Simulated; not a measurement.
# Simulated STM of Ru(0001)-c(4x2)-Co, fcc site, part 3 of 3

Wanted: filled- and empty-state images of Ru(0001)-c(4x2)-Co, fcc site.

Plane-wave DFT, PBE, built-in PAW (the session's first sound run).

So far, work function, upper face (eV): step 2 (relaxation) 3.86.

### 3. Band densities for the images (continued)

Level of this step: plane-wave DFT, PBE, built-in PAW; Tersoff-Hamann images.

Band density in the cb plane at fractional x = 0.250, with atoms of Ru and Co within 0.2 Å of it.

Values in units of 1e-1 Å⁻³, 7 rows by 16 columns, each cell a mean:
```
2.6 1.8 0.1 0.1 1.1 1.8 0.2 0.1 0.2 0.2 0.0 0.0 0.0 0.0 0.0 0.0
2.7 1.8 0.1 0.2 1.2 1.6 0.2 0.3 0.2 0.1 0.0 0.0 0.0 0.0 0.0 0.0
0.6 0.3 0.8 1.0 0.4 0.4 0.7 2.2 0.5 0.1 0.0 0.0 0.0 0.0 0.0 0.0
0.2 0.2 1.6 1.5 0.1 0.1 1.4 3.1 0.5 0.1 0.0 0.0 0.0 0.0 0.0 0.0
0.3 0.2 0.7 0.5 0.1 0.1 0.5 0.9 0.5 0.8 0.1 0.0 0.0 0.0 0.0 0.0
0.2 0.1 0.1 0.1 0.1 0.1 0.1 0.1 6.2 8.7 0.1 0.0 0.0 0.0 0.0 0.0
0.5 0.4 0.1 0.1 0.2 0.4 0.1 0.2 3.5 3.7 0.1 0.0 0.0 0.0 0.0 0.0
```
Columns run along c (16.0 Å, from fractional 0.30 to 0.93 of the cell), rows up along b (4.7 Å). Atoms in or near the plane, at fractional coordinates: Ru at (0.33, 0.83), Ru at (0.41, 0.50), Ru at (0.50, 0.84), Ru at (0.58, 0.51), Co at (0.65, 0.15).

By hand: a state at energy E under a flat barrier decays with κ = 0.512 √(barrier in eV) Å⁻¹. For the window at +0.2 V the mean barrier is 3.85 − (+0.10) = 3.75 eV, so κ = 0.99 Å⁻¹ for states at the zone centre; the fit gives 1.09 Å⁻¹. It is larger, as for states with momentum along the surface, which decay faster.

Over the biases and setpoints the corrugation runs from 0.65 to 1.4 Å.

### 4. Varying the input

A run with a changed input: it repeats the earlier run that gave the images with kpoints.mp_grid.grid from [12, 14, 1] to [3, 3, 1]; its output block differs too.

Input file input.yaml:

```yaml
crystal:
  lattice:
    - [5.4, 0.0, 0.0]
    - [0.0, 4.6765371804, 0.0]
    - [0.0, 0.0, 25.7096140864]
  atoms:
    - { symbol: Ru, position: [0.0, 0.33333333, 0.33061562] }
    - { symbol: Ru, position: [0.25, 0.83333333, 0.33061562] }
    - { symbol: Ru, position: [0.5, 0.33333333, 0.33061562] }
    - { symbol: Ru, position: [0.75, 0.83333333, 0.33061562] }
    - { symbol: Ru, position: [0.0, 0.0, 0.4137907307] }
    - { symbol: Ru, position: [0.25, 0.5, 0.4137907307] }
    - { symbol: Ru, position: [0.5, 0.0, 0.4137907307] }
    - { symbol: Ru, position: [0.75, 0.5, 0.4137907307] }
    - { symbol: Ru, position: [0.0004898965, 0.3331864299, 0.4981008159] }
    - { symbol: Ru, position: [0.25, 0.8356577566, 0.4969491571] }
    - { symbol: Ru, position: [0.4995101035, 0.3331864299, 0.4981008159] }
    - { symbol: Ru, position: [0.75, 0.8297070508, 0.4961681881] }
    - { symbol: Ru, position: [-0.0106742206, -0.0065347308, 0.5797065503] }
    - { symbol: Ru, position: [0.25, 0.5139846996, 0.5815394929] }
    - { symbol: Ru, position: [0.5106742206, -0.0065347308, 0.5797065503] }
    - { symbol: Ru, position: [0.75, 0.5028881342, 0.5790492707] }
    - { symbol: Co, position: [0.25, 0.149837276, 0.6488964534], spin: 2.0 }
magnetization:
  spin_polarized: true
kpoints:
  mp_grid: { grid: [3, 3, 1] }
hamiltonian:
  xc: pbe
scf:
  occupations: { method: fermi_dirac, width: 0.05 }
  convergence: { dr2_threshold: 1.0e-09 }
  n_extra_bands: 33
efield:
  axis: 3
  dipole_correction: true
  ramp_position: 0.97
  ramp_width: 0.06
output:
  band_densities: [{ e_range: [-0.7, 0] }, { e_range: [0, 0.7] }]
  write_potential: true
  write_density: true
  volumetric_format: npy
```

Command:

```
> dft run input.yaml --threads 4 --pin off --max-ram 12288MiB --backend cpu --events-out ev --progress --plain --runs-dir out
```

Numbers of over 12 decimals in the logs are rounded to 6 here.

The log of the run:

```text
[...]
Crystal: 17 atoms, lattice volume = 649.253 Å³
Basis set: ecut = 420 eV, 12605 PW (Γ)
Bands: 170, of which v1, the nominal top of the filled ones, is band 137 counted from 1 (136 counted from 0)
Symmetry: 2 space group operations
k-points: 4 of 9 (time reversal used)
[...]
Starting moments: Σ|m| = 2 μB on 1 of 17 sites
[...]
SCF iter   1: F=—  HF=-99184.880012 eV  |F-HF|=—  |Δ(HF+E_count)|=         —  Δρ=3.54e-2 (↑3.54e-2 ↓3.48e-2)  dr2=4.47e1  dr2_m=1.76e-1  M=1.997 μB ∫|m|=2.623 μB  β_m=1.00  ethr=3.10e-3  p=0.000 e·Å  D=2.39e-7 V/Å  ΔV_dip=-0.00 eV  dr2_dipole=1.04e0  V_vac-E_F(+/−)=5.88/5.88 eV  ⟨swp⟩=7.8  Hψ=5670  notcnv=0  defer=16
[...]
SCF iter  21: F=-99175.296677 eV  HF=-99175.296677 eV  |F-HF|=1.59e-9  |Δ(HF+E_count)|=   1.09e-9  Δρ=1.30e-7 (↑7.41e-8 ↓1.30e-7)  dr2=2.09e-10  dr2_m=2.33e-11  M=2.254 μB ∫|m|=3.061 μB  ethr=1.00e-12  p=0.167 e·Å  D=4.65e-2 V/Å  ΔV_dip=-1.20 eV  dr2_dipole=4.74e-12  V_vac-E_F(+/−)=3.79/4.99 eV  ⟨swp⟩=11.9  Hψ=5704  notcnv=0
SCF 1 converged in 21 iterations: F = -99175.296677 eV  dr2 = 2.09e-10
[...]
SCF converged after 21 iterations
Magnetization: 2.2538 μB (137.6269 up, 135.3731 down)
Absolute magnetization: 3.0639 μB (∫|ρ↑−ρ↓|, with the PAW one-centre terms)
[...]
Per-site moments (μB) at R_I (Å): [(0.025818, 1.091587), (0.00228893, 1.091587), (0.025818, 1.091587), (0.031683, 1.091587), (0.00482941, 1.086857), (-0.00610832, 1.091587), (0.00482941, 1.086857), (0.0030091, 1.080631), (-0.010030, 1.074931), (-0.047847, 1.090132), (-0.010030, 1.074931), (-0.053929, 1.080631), (0.141638, 0.983145), (0.159430, 1.001865), (0.141638, 0.983145), (-0.123266, 1.074931), (1.824163, 0.983145)]
Free energy (F): -99175.296677 eV
[...]
Internal energy: -99175.133745 eV  (E = F + TS)
E sigma→0 (E₀):  -99175.215211 eV
Entropy (-TS):   -0.162932 eV (-9.584 meV/atom)
Fermi energy:    5.412546 eV
Dipole field:    D = 0.046492 V/Å  (p = 0.166812 e·Å, saw-weighted, corrected)
Work function:   Φ+ = 3.7929 eV   Φ− = 4.9881 eV
[...]
--- Band table (eV; the first three rows and the last of 8) ---
  k-point 0 ↑: bands = [... 133 lower, 5.3226, 5.3517, 5.5088, 5.5091, 5.5322, 5.5426, 5.6209, 5.6984, ... 29 higher]
  k-point 1 ↑: bands = [... 133 lower, 5.3361, 5.3771, 5.4129, 5.6025, 5.6871, 5.7514, 5.8865, 5.9146, ... 29 higher]
  k-point 2 ↑: bands = [... 133 lower, 4.6578, 4.8225, 4.8302, 4.8878, 5.0166, 5.1576, 5.4470, 5.5909, ... 29 higher]
  k-point 3 ↓: bands = [... 133 lower, 5.1672, 5.1964, 5.3598, 5.4315, 5.4838, 5.5956, 5.6562, 5.7015, ... 29 higher]
--- Band densities, each state counted as filled ---
  window                                       electrons  max residual (eV)  cut levels
  e_range: [-0.7, 0]                 6.777778 + 7.000000             3.5e-6           0
  e_range: [0, 0.7]                  7.333333 + 8.333333             2.8e-4           0
```

Elapsed: 89 s, on 4 threads of Arm Neoverse V2, shared host; peak memory 2.6 GiB; 5.5 min of CPU time.

| quantity | this run | earlier run | difference |
| --- | --- | --- | --- |
| work function, upper face (eV) | 3.793 | 3.854 | -0.061 |
| work function, lower face (eV) | 4.988 | 5.077 | -0.089 |
| dipole along the normal (e·Å) | 0.1668 | 0.1707 | -0.0039 |
| total moment (μB) | 2.254 | 2.167 | 0.087 |
| decay constant at -0.7 V (Å⁻¹) | 1.149 | 1.156 | -0.0063 |
| corrugation at -0.7 V, setpoint from 2.5 Å (Å) | 1.173 | 1.137 | 0.036 |
| corrugation at -0.7 V, setpoint from 2.5 Å, polarised tip (Å) | 1.227 | 1.195 | 0.032 |
| decay constant at +0.7 V (Å⁻¹) | 1.023 | 1.019 | 0.0037 |

What moves beyond 0.01 in its unit (for the dipole 0.5 % and 5e-5 e·Å, for corrugations under 0.1 Å a tenth of their size): work function, lower face (-0.0887 eV), work function, upper face (-0.0608 eV), dipole along the normal (-0.0039 e·Å), total moment (+0.0866 μB) and corrugation at -0.7 V, setpoint from 2.5 Å (+0.0358 Å), among others.

The change shows in the results, which are not taken further.

### 5. A changed input: basis.xc_grid = 3

Another changed input: it repeats the earlier run that gave the images with basis.xc_grid to 3; its output block differs too.

input.yaml, as its differences from that of step 4:

```diff
@@ -26,3 +26,3 @@
 kpoints:
-  mp_grid: { grid: [3, 3, 1] }
+  mp_grid: { grid: [12, 14, 1] }
 hamiltonian:
@@ -43 +43,3 @@
   volumetric_format: npy
+basis:
+  xc_grid: 3
```

The log of the run:

```text
[...]
Crystal: 17 atoms, lattice volume = 649.253 Å³
Basis set: ecut = 420 eV, 12605 PW (Γ), exchange–correlation on 120×96×540 points (27 copies of the dense FFT grid, shifted against one another)
Bands: 170, of which v1, the nominal top of the filled ones, is band 137 counted from 1 (136 counted from 0)
Symmetry: 2 space group operations
k-points: 56 of 168 (time reversal used)
[...]
Starting moments: Σ|m| = 2 μB on 1 of 17 sites
[...]
SCF iter   1: F=—  HF=-99185.143637 eV  |F-HF|=—  |Δ(HF+E_count)|=         —  Δρ=3.52e-2 (↑3.52e-2 ↓3.50e-2)  dr2=4.50e1  dr2_m=2.03e-1  M=2.163 μB ∫|m|=2.573 μB  β_m=1.00  ethr=3.10e-3  p=0.000 e·Å  D=2.39e-7 V/Å  ΔV_dip=-0.00 eV  dr2_dipole=7.72e-1  V_vac-E_F(+/−)=5.93/5.93 eV  ⟨swp⟩=7.8  Hψ=77189  notcnv=0  defer=392
[...]
SCF iter  19: F=-99175.564656 eV  HF=-99175.564656 eV  |F-HF|=5.82e-10  |Δ(HF+E_count)|=  6.40e-10  Δρ=1.45e-7 (↑9.67e-8 ↓1.45e-7)  dr2=2.49e-10  dr2_m=2.86e-11  M=2.167 μB ∫|m|=2.968 μB  ethr=1.00e-12  p=0.171 e·Å  D=4.76e-2 V/Å  ΔV_dip=-1.22 eV  dr2_dipole=1.05e-11  V_vac-E_F(+/−)=3.85/5.08 eV  ⟨swp⟩=11.4  Hψ=69567  notcnv=0
SCF 1 converged in 19 iterations: F = -99175.564656 eV  dr2 = 2.49e-10
[...]
SCF converged after 19 iterations
Magnetization: 2.1672 μB (137.5836 up, 135.4164 down)
Absolute magnetization: 2.9689 μB (∫|ρ↑−ρ↓|, with the PAW one-centre terms)
[...]
Per-site moments (μB) at R_I (Å): [(0.023063, 1.091587), (-0.015417, 1.091587), (0.023063, 1.091587), (0.00446207, 1.091587), (0.013596, 1.086857), (-0.00820555, 1.091587), (0.013596, 1.086857), (-0.00150011, 1.080631), (-0.022673, 1.074931), (-0.039348, 1.090132), (-0.022673, 1.074931), (-0.043562, 1.080631), (0.138690, 0.983145), (0.128406, 1.001865), (0.138690, 0.983145), (-0.109307, 1.074931), (1.822996, 0.983145)]
Free energy (F): -99175.564656 eV
[...]
Internal energy: -99175.387213 eV  (E = F + TS)
E sigma→0 (E₀):  -99175.475935 eV
Entropy (-TS):   -0.177443 eV (-10.438 meV/atom)
Fermi energy:    5.353760 eV
Dipole field:    D = 0.047582 V/Å  (p = 0.170725 e·Å, saw-weighted, corrected)
Work function:   Φ+ = 3.8538 eV   Φ− = 5.0771 eV
[...]
--- Band table (eV; the first three rows and the last of 112) ---
  k-point 0 ↑: bands = [... 133 lower, 5.3050, 5.3386, 5.4870, 5.4881, 5.5075, 5.5263, 5.5991, 5.6798, ... 29 higher]
  k-point 1 ↑: bands = [... 133 lower, 5.3653, 5.3713, 5.4528, 5.4815, 5.5057, 5.5252, 5.6220, 5.6799, ... 29 higher]
  k-point 2 ↑: bands = [... 133 lower, 5.2124, 5.2614, 5.4405, 5.4805, 5.5858, 5.5900, 5.6405, 5.7107, ... 29 higher]
  k-point 55 ↓: bands = [... 133 lower, 5.1747, 5.2482, 5.2506, 5.3214, 5.4271, 5.4281, 5.6266, 5.7680, ... 29 higher]
--- Band densities, each state counted as filled ---
  window                                       electrons  max residual (eV)  cut levels
  e_range: [-0.7, 0]                 6.630952 + 7.392857             2.9e-6           0
  e_range: [0, 0.7]                  6.916667 + 8.107143             4.8e-4           0
```

It took 19 min on 4 threads; peak memory 11 GiB; 72 min of CPU time.

This step gave:

```
energy at zero smearing  : -99175.4759 eV
decay constant at -0.7 V : 1.153 Å⁻¹
decay constant at +0.7 V : 1.016 Å⁻¹
```

Tip height over the top atom over a1 and a2. Constant current at the density 1.837e-04 e/Å^3, sample bias -0.7 V.

Ten even steps from '_' (1.77 Å) to '@' (2.91 Å):
```
**####%%%%%%%%%%####**++==--::..::--==++
++****##########****++==--::......::--==
==++**************++==--::....__....::--
--==++++******++++==--::::..______..::::
--====++++++++++====--::..__________..::
--==++++******++++==--::..__________..::
--==++**********++==--::..__________..::
==++**##########**++==--::..______..::--
++**##%%%%%%%%%%##**++==--....__....--==
**##%%%%@@@@@@%%%%##**++--::......::--++
**##%%@@@@@@@@@@%%##**++==::......::==++
##%%%%@@@@@@@@@@%%%%##**==--::..::--==**
##%%@@@@@@@@@@@@@@%%##**++--::::::--++**
##%%%%@@@@@@@@@@%%%%##**++--::::::--++**
##%%%%@@@@@@@@@@%%%%##**==--::::::--==**
**##%%%%@@@@@@%%%%##**++==--::::::--==++
```
Columns: a1 from 0 to 0.95; rows upwards: a2 from 0 to 0.938.

Tip height over the top atom over a1 and a2. Constant current at the density 1.966e-04 e/Å^3, sample bias -0.7 V, tip polarisation 0.4 along the up spin.

Ten even steps from '0' (1.74 Å) to '9' (2.94 Å):
```
67788888776532212235
56677777665432111234
45666666654321101123
34556665543211000112
34455555443210000012
34455555443210000012
34556665543210000012
45667776654321000123
56778887765421000124
67788888776432111234
67899999876542111245
78899999887643212346
78999999987643222346
78999999987653222356
78899999887643222346
67889998876543222345
```
Columns: a1 from 0 to 0.95; rows upwards: a2 from 0 to 0.938.

Tip height over the top atom over a1 and a2. Constant current at the density 3.614e-04 e/Å^3, sample bias +0.7 V, tip polarisation 0.4 along the up spin.

Values in Å, 12 rows by 16 columns, each cell a mean:
```
2.49 2.63 2.73 2.79 2.81 2.78 2.71 2.61 2.43 2.23 2.00 1.79 1.71 1.82 2.04 2.27
2.32 2.47 2.57 2.64 2.66 2.63 2.56 2.45 2.27 2.06 1.85 1.67 1.60 1.69 1.88 2.10
2.14 2.29 2.40 2.47 2.49 2.46 2.39 2.27 2.08 1.89 1.70 1.57 1.53 1.59 1.73 1.92
2.00 2.15 2.27 2.34 2.36 2.33 2.25 2.13 1.95 1.77 1.63 1.55 1.52 1.56 1.65 1.80
2.05 2.20 2.31 2.38 2.40 2.37 2.30 2.18 1.99 1.82 1.67 1.59 1.57 1.60 1.69 1.84
2.19 2.34 2.45 2.52 2.54 2.51 2.44 2.32 2.13 1.95 1.78 1.67 1.63 1.68 1.80 1.98
2.40 2.54 2.65 2.71 2.73 2.70 2.63 2.52 2.34 2.14 1.93 1.78 1.72 1.80 1.97 2.17
2.53 2.68 2.78 2.84 2.86 2.83 2.76 2.66 2.48 2.28 2.06 1.87 1.80 1.90 2.09 2.31
2.63 2.77 2.87 2.93 2.94 2.92 2.85 2.75 2.57 2.38 2.15 1.95 1.86 1.98 2.19 2.41
2.69 2.82 2.92 2.97 2.99 2.97 2.90 2.80 2.63 2.43 2.21 1.99 1.90 2.03 2.25 2.47
2.68 2.81 2.91 2.97 2.98 2.96 2.89 2.79 2.62 2.43 2.20 1.98 1.88 2.01 2.24 2.46
2.62 2.76 2.86 2.91 2.93 2.90 2.84 2.74 2.57 2.37 2.14 1.92 1.83 1.95 2.18 2.41
```
Columns: a1 from 0 to 0.95; rows upwards: a2 from 0 to 0.938.

| quantity | this run | earlier run | difference |
| --- | --- | --- | --- |
| work function, upper face (eV) | 3.854 | 3.854 | 1.0e-4 |
| work function, lower face (eV) | 5.077 | 5.077 | 2.1e-4 |
| dipole along the normal (e·Å) | 0.1707 | 0.1707 | 1.5e-5 |
| total moment (μB) | 2.167 | 2.167 | 1.0e-5 |
| decay constant at -0.7 V (Å⁻¹) | 1.153 | 1.156 | -0.0028 |
| corrugation at -0.7 V, setpoint from 2.5 Å (Å) | 1.140 | 1.137 | 0.0024 |
| corrugation at -0.7 V, setpoint from 2.5 Å, polarised tip (Å) | 1.197 | 1.195 | 0.0021 |
| decay constant at +0.7 V (Å⁻¹) | 1.016 | 1.019 | -0.0030 |
| corrugation at +0.7 V, setpoint from 2.5 Å, polarised tip (Å) | 1.493 | 1.490 | 0.0027 |

Nothing in the table moves by 0.01 in its unit (for the dipole 0.5 % and 5e-5 e·Å).

### 6. Summary of results

* work function: 3.85 eV
* filled states, sample bias -0.2 V, setpoint the mean density at 2.5 Å: corrugation 1.2 Å, highest over Co
* filled states, sample bias -0.2 V, setpoint the mean density at 4 Å: corrugation 0.68 Å, highest over Co
* filled states, sample bias -0.7 V, setpoint the mean density at 2.5 Å: corrugation 1.1 Å, highest over Co
* filled states, sample bias -0.7 V, setpoint the mean density at 4 Å: corrugation 0.67 Å, highest over Co
* filled states, sample bias -1.5 V, setpoint the mean density at 2.5 Å: corrugation 1.1 Å, highest over Co
* filled states, sample bias -1.5 V, setpoint the mean density at 4 Å: corrugation 0.65 Å, highest over Co
* empty states, sample bias +0.2 V, setpoint the mean density at 2.5 Å: corrugation 1.4 Å, highest over Co
* empty states, sample bias +0.2 V, setpoint the mean density at 4 Å: corrugation 0.77 Å, highest over Co
* empty states, sample bias +0.7 V, setpoint the mean density at 4 Å: corrugation 0.82 Å, highest over Co
* empty states, sample bias +1.5 V, setpoint the mean density at 4 Å: corrugation 0.87 Å, highest over Co

The bright spots lie over Co in the filled states and over Co in the empty states, with corrugations from 0.65 to 1.4 Å. Between 3 and 5 Å the density falls as exp(−2κz) with κ from 0.93 to 1.17 Å⁻¹, so the current drops by a factor of 6.5 to 10 per ångström. A spin-polarised tip changes the corrugation; over all biases run the largest change is from 1.1 to 1.2 Å. The Tersoff-Hamann model takes an s-wave tip and leaves out forces between tip and sample. Images nearer than 3 Å are at the edge of what it can describe. The in-plane cell was held at the value typed in, not relaxed. The magnetic order is the one reached from the typed start; other orders were not compared. Spin-orbit coupling is left out, which matters for the bands of elements this heavy.

[Logs are printed without paths, hosts, clocks, repeated set-up lines and the standing remarks that a program may print on its own settings, such as how far it seeks lower states.]

[Hosts, paths, dates, database ids (printed as entryN), source tags and the programs' standing remarks are cut or masked in the printed files.]
